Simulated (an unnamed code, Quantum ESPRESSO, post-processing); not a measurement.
# Screening and band shifts of 1T-CaF2, 2 layers, AA' stacking, part 5 of 6

Aim: how 1T-CaF2, 2 layers, AA' stacking screens a field along its normal, and what the field does to its bands.

Quantum ESPRESSO 7.5; plane-wave DFT, LDA, GBRV ultrasoft pseudopotentials; geometry and cross-check by the unnamed code with PAW datasets.

So far. Step 11 (Ground state: field 0.4 V/Å): The dipole goes from -0.0306 to 0.0718 e Å, 0.2558 e Å per V/Å. Step 12 (Electrostatic potential): The slope in the vacuum is 0.400 eV/Å for an applied 0.40 V/Å, as it should be.

### Step 13. Bands along a path: field 0.4 V/Å

The input, f3.bands.in:

```
&control
  prefix = 'f3.bands'
  outdir = './out'
  pseudo_dir = './pseudo'
  calculation = 'bands'
  tefield = .true.
  dipfield = .true.
/
&system
  ibrav = 0
  nat = 6
  ntyp = 2
  ecutwfc = 40
  ecutrho = 200
  occupations = 'smearing'
  smearing = 'fd'
  degauss = 0.004
  edir = 3
  emaxpos = 0.97
  eopreg = 0.04
  eamp = 0.00777876
  nbnd = 30
/
&electrons
  conv_thr = 1e-07
  mixing_beta = 0.4
  electron_maxstep = 120
  mixing_mode = 'local-TF'
/
ATOMIC_SPECIES
  F   18.9984  f_lda_v1.4.uspp.F.UPF
  Ca  40.0780  ca_lda_v1.uspp.F.UPF
CELL_PARAMETERS angstrom
  3.64120795174797 0.00000000000000 -0.00000000000000
  -1.82060397587398 3.15337858667564 -0.00000000000000
  -0.00000000000000 -0.00000000000000 23.97589045900000
ATOMIC_POSITIONS crystal
  F   0.666666666667 0.333333333333 0.384939142650
  Ca  -0.000000000000 -0.000000000000 0.424205067376
  F   0.333333333333 0.666666666667 0.462650780869
  F   0.666666666667 0.333333333333 0.537966941911
  Ca  0.333333333333 0.666666666667 0.575624563741
  F   0.000000000000 0.000000000000 0.614613503453
K_POINTS crystal_b
4
  0.0000000000 0.0000000000 0.0000000000 14
  0.5000000000 0.0000000000 0.0000000000 14
  0.3333333333 0.3333333333 0.0000000000 14
  0.0000000000 0.0000000000 0.0000000000 1
```

On the command line:

```console
cp -r out/f3.save out/f3.bands.save
cp out/f3.xml out/f3.bands.xml
OMP_NUM_THREADS=1 mpirun -n 4 pw.x -nk 4 -in f3.bands.in > f3.bands.out
```

Numbers of over 12 decimals in the logs are rounded to 6 here.

Output:

```text
[banner, memory and clock lines left out]
Program PWSCF v.7.5 starts
[citation notice left out]

[...]
bravais-lattice index     =            0
     lattice parameter (alat)  =       6.8809  a.u.
     unit-cell volume          =    1857.7743 (a.u.)^3
     number of atoms/cell      =            6
     number of atomic types    =            2
     number of electrons       =        48.00
     number of Kohn-Sham states=           30
     kinetic-energy cutoff     =      40.0000  Ry
     charge density cutoff     =     200.0000  Ry
     Exchange-correlation= SLA  PZ   NOGX NOGC
                           (   1   1   0   0   0   0   0)

[...]
PseudoPot. # 1 for F  read from file:
     ./pseudo/f_lda_v1.4.uspp.F.UPF
     Pseudo is Ultrasoft, Zval =  7.0
     Generated by new atomic code, or converted to UPF format
     Using radial grid of  799 points,  4 beta functions with:
                l(1) =   0
                l(2) =   0
                l(3) =   1
                l(4) =   1
     Q(r) pseudized with  8 coefficients,  rinner =    0.950   0.950   0.950

     PseudoPot. # 2 for Ca read from file:
     ./pseudo/ca_lda_v1.uspp.F.UPF
     Pseudo is Ultrasoft + core correction, Zval = 10.0
     Generated by new atomic code, or converted to UPF format
     Using radial grid of  845 points,  6 beta functions with:
                l(1) =   0
                l(2) =   0
                l(3) =   1
                l(4) =   1
                l(5) =   2
                l(6) =   2
     Q(r) pseudized with  8 coefficients,  rinner =    1.500   1.500   1.500
                                                       1.500   1.500

     atomic species   valence    mass     pseudopotential
     F                 7.00    18.99840     F ( 1.00)
     Ca               10.00    40.07800     Ca( 1.00)

     No symmetry found

[...]
number of k points=    43  Fermi-Dirac smearing, width (Ry)=  0.0040
[...]
Dense  grid:    88751 G-vectors     FFT dimensions: (  32,  32, 216)

     Smooth grid:    63309 G-vectors     FFT dimensions: (  27,  27, 192)

     The potential is recalculated from file :
     ./out/f3.bands.save/charge-density

     negative rho (up, down):  3.070E-04 0.000E+00

     Adding external electric field

     Computed dipole along edir(3) :
        Dipole                0.1356 Ry au,          0.3447 Debye
        Dipole field          0.0009 Ry au,

        E field amplitude [Ha a.u.]:  7.7788E-03
        Potential amp.        0.5969 Ry
        Total length         43.4956 bohr

     Starting wfcs are   36 randomized atomic wfcs

     Band Structure Calculation
     Davidson diagonalization with overlap

     ethr =  2.08E-10,  avg # of iterations = 57.7

     End of band structure calculation

          k = 0.0000 0.0000 0.0000 (  7783 PWs)   bands (ev):

   -41.5810 -40.3390 -25.1114 -25.0437 -24.0957 -23.6213 -22.7184 -22.7184
   -22.4102 -21.4935 -21.4935 -21.1563  -7.5212  -7.5212  -7.4561  -6.6753
    -6.5161  -6.5161  -6.2429  -6.2429  -5.9534  -5.0869  -5.0869  -5.0740
     0.5620   0.8937   2.0940   2.7682   3.1295   3.1295

          k = 0.0357 0.0206 0.0000 (  7834 PWs)   bands (ev):

   -41.5805 -40.3384 -25.1091 -25.0524 -24.0998 -23.6255 -22.7195 -22.7080
   -22.4151 -21.4947 -21.4831 -21.1611  -7.5252  -7.5160  -7.4507  -6.6728
    -6.5159  -6.5149  -6.2497  -6.2426  -5.9521  -5.0960  -5.0904  -5.0673
     0.5822   0.9165   2.1155   2.7836   3.1210   3.1391

[...]
```

Numbers from this step:

| Item | Value |
| --- | --- |
| valence top, on the run's zero | -4.890 eV |
| conduction bottom, on the run's zero | 0.5620 eV |
| gap by band count | 5.452 eV |

Band numbers count within the set of bands kept for display. Electronic bands along the path, in eV, zero at the highest filled level of the SCF mesh; v1 is the highest filled band, c1 the lowest empty one:

```
  point     v4     v3     v2     v1    c1    c2    c3
      Γ  -1.06  -0.19  -0.19  -0.18  5.46  5.79  6.99
halfway  -1.11  -0.34  -0.33  -0.03  6.40  6.72  7.58
      M  -0.92  -0.53  -0.24  -0.05  7.28  7.47  8.56
halfway  -0.89  -0.48  -0.25  -0.07  7.40  7.54  8.46
      K  -1.04  -0.34  -0.27  -0.13  7.43  7.81  8.05
halfway  -1.10  -0.38  -0.35  -0.01  6.69  6.96  7.61
      Γ  -1.06  -0.19  -0.19  -0.18  5.46  5.79  6.99
```

Upper empty bands that drop with the field can be states of the vacuum, held by the sawtooth; they depend on the cell's width.

Along this path the valence top lies between K and Γ and the conduction bottom at Γ.

### Step 14. Valence density

plot_num = 0 writes the valence density.

The input, f0.rho.in:

```
&inputpp
  prefix = 'f0'
  outdir = './out'
  filplot = 'f0.rho.dat'
  plot_num = 0
/
```

On the command line:

```console
OMP_NUM_THREADS=1 mpirun -n 4 pp.x -in f0.rho.in > f0.rho.out
```

Output:

```text
[banner, memory and clock lines left out]
Program POST-PROC v.7.5 starts

          URL

     ./out/f0.save/

     IMPORTANT: XC functional enforced from input :
     Exchange-correlation= PZ
                           (   1   1   0   0   0   0   0)
     Any further DFT definition will be discarded
     Please, verify this is what you really want

     negative rho (up, down):  3.082E-04 0.000E+00

     Adding external electric field

     Computed dipole along edir(3) :
        Dipole               -0.0578 Ry au,         -0.1468 Debye
        Dipole field         -0.0004 Ry au,

        Potential amp.        0.0340 Ry
        Total length         43.4956 bohr

     Calling punch_plot, plot_num =   0
     Writing data to file  f0.rho.dat
     Message from routine chdens:
     namelist plot not found or invalid, exiting
```

Read from the output:

| Quantity | Value |
| --- | --- |
| electrons by integration | 48.00 e |

The valence density, planar mean oscillates, so the rows of the table below give means over windows of 1.89 Å about each position, cut where the curve ends. Its maxima inside the range that stand out by 2 % of the span (Å: e/Å³): 9.2: 0.836, 10.3: 0.747, 11.1: 0.846, 13.0: 0.855, 13.7: 0.755, 14.7: 0.842. Its minima: 9.7: 0.674, 10.7: 0.696, 12.0: 0.0997, 13.3: 0.719, 14.3: 0.683.

Mean over planes. Table of valence density, planar mean by z; means over each step:

z (Å), valence density, planar mean (e/Å³) and a bar:
```
     4.73      0.000 
     6.62      0.000 
     8.51      0.279 ###########
    10.40      0.738 ##############################
    12.29      0.416 #################
    14.18      0.725 #############################
    16.07      0.053 ##
    17.96      0.000
```

Valence density in the ca plane at fractional y = 0.000, with atoms of Ca and F within 0.2 Å of it. It is the smooth field of the valence electrons, not physical close to the nuclei.

Ten steps, logarithmic in the rise over the least value, from '0' (0 e/Å³) to '9' (12 e/Å³), each cell a mean:
```
00000000000000000000036776300000024797410000
00000000000000000000024664200000012554200000
00000000000000000000012322100001111222100000
00000000000000000000111111110011121100000000
00000000000000000000111111111112222100000000
00000000000000000000111111111112222100000000
00000000000000000000111111110011111111000000
00000000000000000000013553100000012343100000
00000000000000000000036776200000013686310000
00000000000000000000147777310000025898410000
```
Columns run along c (16.0 Å, from fractional 0.07 to 0.74 of the cell), rows up along a (3.6 Å). Atoms in or near the plane, at fractional coordinates: Ca at (0.42, 0.00), F at (0.61, 0.00).

The density integrates to 48.000 electrons, as the 48 of the input ask.

### Step 15. Valence density

The input, f2.rho.in:

```
&inputpp
  prefix = 'f2'
  outdir = './out'
  filplot = 'f2.rho.dat'
  plot_num = 0
/
```

On the command line:

```console
OMP_NUM_THREADS=1 mpirun -n 4 pp.x -in f2.rho.in > f2.rho.out
```

### Step 16. Charge moved by a field of 0.2 V/Å

This step gave:

- largest charge moved across a plane: 7.33e-4 e/Å²
- dipole step: -0.8059 eV

The planar mean oscillates, so the rows of the table below give means over windows of 0.5 Å about each position, cut where the curve ends. Its maxima inside the range that stand out by 2 % of the span (Å: e/Å³): 8.55: 5.3e-4, 9.43: 3.8e-4, 11.32: 3.2e-6, 12.32: 2.1e-4, 13.10: 3.8e-4, 14.87: -1.2e-4. Its minima: 9.10: 1.1e-4, 10.88: -3.4e-4, 11.65: -2.1e-4, 12.65: 2.5e-5, 14.54: -4.0e-4, 15.43: -5.3e-4.

Planar mean against z; means over each step:

z (Å), planar mean (e/Å³) and a bar from the least value:
```
      4.5    0.00000 ###############
      5.0    0.00000 ###############
      5.5    0.00000 ###############
      6.0    0.00000 ###############
      6.5    0.00001 ###############
      7.0    0.00003 ################
      7.5    0.00010 ##################
      8.0    0.00028 ########################
      8.5    0.00049 ##############################
      9.0    0.00024 ######################
      9.5    0.00026 #######################
     10.0    0.00001 ###############
     10.5   -0.00009 ############
     11.0   -0.00023 ########
     11.5   -0.00012 ###########
     12.0    0.00000 ###############
     12.5    0.00013 ###################
     13.0    0.00026 #######################
     13.5    0.00010 ##################
     14.0   -0.00004 ##############
     14.5   -0.00030 ######
     15.0   -0.00027 #######
     15.5   -0.00048 
     16.0   -0.00025 #######
     16.5   -0.00009 ############
     17.0   -0.00003 ##############
     17.5   -0.00001 ###############
     18.0    0.00000 ###############
     18.5    0.00000 ###############
     19.0    0.00000 ###############
     19.5    0.00000 ###############
```

Table of running integral, electrons below z by z:

z (Å), running integral, electrons below z (e/Å²) and a bar:
```
        5    0.00000 
        6    0.00000 
        7    0.00001 #
        8    0.00014 ######
        9    0.00054 ######################
       10    0.00071 #############################
       11    0.00057 ########################
       12    0.00046 ###################
       13    0.00062 #########################
       14    0.00073 ##############################
       15    0.00051 #####################
       16    0.00010 ####
       17    0.00001 
       18    0.00000 
       19    0.00000
```

### Step 17. Polarisability from the dipole between 0 and 0.1 V/A

Read from the output:

| Quantity | Value |
| --- | --- |
| change of slope in the vacuum | 0.10000 eV/Å |
| polarisability a cell | 3.678 Å³ |
| sheet polarisability 4πα/A | 4.026 Å |

Change of the potential energy, second field less first against z:

```
z (Å)  change of the potential energy, second field less first (eV)
  0.0                                                        -0.499
  0.5                                                        -0.948
  1.0                                                        -0.898
  1.5                                                        -0.848
  2.0                                                        -0.798
  2.5                                                        -0.748
  3.0                                                        -0.698
  3.5                                                        -0.648
  4.0                                                        -0.598
  4.5                                                        -0.548
  5.0                                                        -0.498
  5.5                                                        -0.448
  6.0                                                        -0.398
  6.5                                                        -0.348
  7.0                                                        -0.298
  7.5                                                        -0.249
  8.0                                                        -0.202
  8.5                                                        -0.162
  9.0                                                        -0.132
  9.5                                                        -0.108
 10.0                                                       -0.0900
 10.5                                                       -0.0721
 11.0                                                       -0.0519
 11.5                                                       -0.0270
 12.0                                                        7.0e-4
 12.5                                                        0.0285
 13.0                                                        0.0533
 13.5                                                        0.0728
 14.0                                                        0.0898
 14.5                                                         0.108
 15.0                                                         0.132
 15.5                                                         0.163
 16.0                                                         0.204
 16.5                                                         0.251
 17.0                                                         0.300
 17.5                                                         0.350
 18.0                                                         0.400
 18.5                                                         0.450
 19.0                                                         0.500
 19.5                                                         0.550
 20.0                                                         0.600
 20.5                                                         0.650
 21.0                                                         0.700
 21.5                                                         0.750
 22.0                                                         0.800
 22.5                                                         0.850
 23.0                                                         0.900
 23.5                                                         0.443
```

### Step 18. Dipole against field

Table of dipole along the normal, dipole moment by applied field:

```
applied field (V/Å)  dipole along the normal, dipole moment (e·Å)
              0.000                                       -0.0306
              0.100                                      -0.00502
              0.200                                        0.0206
              0.400                                        0.0718
```

### Step 19. The same in the unnamed code: field 0.1 V/Å

A second code with its own PAW datasets, on the same atoms.

Level of this step: plane-wave DFT, PBE, unnamed-code PAW (unnamed code).

The input, input.yaml:

```yaml
crystal:
  lattice:
    - [3.6412079517, 0.0, 0.0]
    - [-1.8206039759, 3.1533785867, 0.0]
    - [0.0, 0.0, 23.975890459]
  atoms:
    - { symbol: F, position: [0.6666666667, 0.3333333333, 0.3849391426] }
    - { symbol: Ca, position: [0.0, 0.0, 0.4242050674] }
    - { symbol: F, position: [0.3333333333, 0.6666666667, 0.4626507809] }
    - { symbol: F, position: [0.6666666667, 0.3333333333, 0.5379669419] }
    - { symbol: Ca, position: [0.3333333333, 0.6666666667, 0.5756245637] }
    - { symbol: F, position: [0.0, 0.0, 0.6146135035] }
kpoints:
  mp_grid: { grid: [12, 12, 1] }
hamiltonian:
  xc: pbe
scf:
  occupations: { method: fermi_dirac, width: 0.054 }
  convergence: { dr2_threshold: 1.0e-09 }
efield:
  axis: 3
  dipole_correction: true
  ramp_position: 0.97
  ramp_width: 0.04
  amplitude: 0.1
output:
  write_potential: true
  write_density: true
  volumetric_format: npy
```

On the command line:

```console
dft run input.yaml --threads 4 --pin off --max-ram 8192MiB --backend cpu --events-out ev --progress --plain --runs-dir out
```

Output:

```text
[...]
Crystal: 6 atoms, lattice volume = 275.294 Å³
Basis set: ecut = 420 eV, 5301 PW (Γ)
Bands: 30, of which v1, the nominal top of the filled ones, is band 24 counted from 1 (23 counted from 0)
Symmetry: 6 space group operations
[...]
k-points: 19 of 144 (time reversal used)
[...]
SCF iter   1: F=—  HF=-6881.985428 eV  |F-HF|=—  |Δ(HF+E_count)|=         —  Δρ=6.23e-2  dr2=1.06e1  ethr=3.10e-3  p=0.047 e·Å  D=3.12e-2 V/Å  ΔV_dip=-0.75 eV  dr2_dipole=2.74e-3  V_vac-E_F(+/−)=9.99/8.61 eV  ⟨swp⟩=13.8  Hψ=4019  notcnv=0
[...]
SCF iter  11: F=-6878.873711 eV  HF=-6878.873711 eV  |F-HF|=1.26e-10  |Δ(HF+E_count)|=   2.53e-9  Δρ=4.15e-7  dr2=2.66e-10  ethr=2.08e-12  p=-0.005 e·Å  D=-3.37e-3 V/Å  ΔV_dip=0.08 eV  dr2_dipole=1.14e-12  V_vac-E_F(+/−)=6.17/3.97 eV  ⟨swp⟩=17.4  Hψ=2651  notcnv=0
SCF 1 converged in 11 iterations: F = -6878.873711 eV  dr2 = 2.66e-10
[...]
SCF converged after 11 iterations
Free energy (F): -6878.873711 eV
[...]
Internal energy: -6878.873711 eV  (E = F + TS)
E sigma→0 (E₀):  -6878.873711 eV
Fermi energy:    -1.516682 eV
Dipole field:    D = -0.003373 V/Å  (p = -0.005131 e·Å, saw-weighted, corrected)
Work function:   not extracted (applied field tilts the vacuum); planar V_es + V_field profile in the machine report
[...]
--- Band table (eV; the first three rows and the last of 19) ---
  k-point 0: bands = [... 20 lower, -5.6780, -5.0571, -5.0571, -5.0102, 1.6230, 2.5274, 2.9737, 3.6129, ... 2 higher]
  k-point 1: bands = [... 20 lower, -5.6733, -5.0974, -5.0748, -4.9764, 1.7496, 2.6451, 3.0737, 3.6436, ... 2 higher]
  k-point 2: bands = [... 20 lower, -5.6962, -5.1382, -5.1253, -4.9280, 2.0882, 2.9724, 3.3513, 3.5759, ... 2 higher]
  k-point 18: bands = [... 20 lower, -5.6738, -5.1102, -5.1076, -5.0395, 3.1800, 3.6640, 3.8374, 4.3712, ... 2 higher]
```

The job ended after 4.7 s (4 threads; peak memory 0.54 GiB).

Numbers from this step:

* free energy: -6878.8737 eV
* Fermi energy: -1.517 eV
* gap by band count: 6.494 eV
* dipole along the normal: -0.005131 e·Å

At 0.1 V/Å the unnamed code's dipole is -0.0051 e Å against -0.0050 from pw.x, under another functional.

### Step 20. Cross-check with the unnamed code: field -0.1 V/Å

input.yaml, as its differences from the input of step 19:

```diff
@@ -24,3 +24,3 @@
   ramp_width: 0.04
-  amplitude: 0.1
+  amplitude: -0.1
 output:
```

Output:

```text
[...]
Crystal: 6 atoms, lattice volume = 275.294 Å³
Basis set: ecut = 420 eV, 5301 PW (Γ)
Bands: 30, of which v1, the nominal top of the filled ones, is band 24 counted from 1 (23 counted from 0)
Symmetry: 6 space group operations
[...]
k-points: 19 of 144 (time reversal used)
[...]
k-point 0: bands = [... 20 lower, -5.6115, -5.2717, -5.2717, -5.1655, 1.8096, 2.3408, 3.2653, 3.6740, ... 2 higher]
  k-point 1: bands = [... 20 lower, -5.6327, -5.3116, -5.2878, -5.1297, 1.9501, 2.4407, 3.3573, 3.7070, ... 2 higher]
  k-point 2: bands = [... 20 lower, -5.6375, -5.3347, -5.3206, -5.0917, 2.3207, 2.7233, 3.5305, 3.7449, ... 2 higher]
  k-point 18: bands = [... 20 lower, -5.6107, -5.2900, -5.2758, -5.2521, 3.2436, 3.8050, 3.9358, 4.1793, ... 2 higher]
[key lines of the parts left out:]
SCF converged after 11 iterations
Free energy (F): -6878.879812 eV
Fermi energy:    -1.518362 eV
Dipole field:    D = -0.036734 V/Å  (p = -0.055886 e·Å, saw-weighted, corrected)
```

Elapsed: 4.6 s, on 4 threads; peak memory 0.54 GiB.

Numbers from this step:

* free energy: -6878.8798 eV
* Fermi energy: -1.518 eV
* gap by band count: 6.887 eV
* dipole along the normal: -0.05589 e·Å

### Step 21. Dipole against field, the unnamed code

Table of dipole along the normal, dipole moment by applied field:

```
applied field (V/Å)  dipole along the normal, dipole moment (e·Å)
            -0.1000                                       -0.0559
             0.0000                                       -0.0305
             0.1000                                      -0.00513
```

[end of part 5 of 6]

[Logs are printed without paths, hosts, clocks, repeated set-up lines and the standing remarks that a program may print on its own settings, such as how far it seeks lower states.]

[Hosts, paths, dates, database ids (printed as entryN), source tags and the programs' standing remarks are cut or masked in the printed files.]

[Maps of the electrostatic potential energy from the unnamed code leave out the sawtooth potential of an applied field or a dipole correction, so their vacuum need not be flat; planar profiles and work functions include it.]
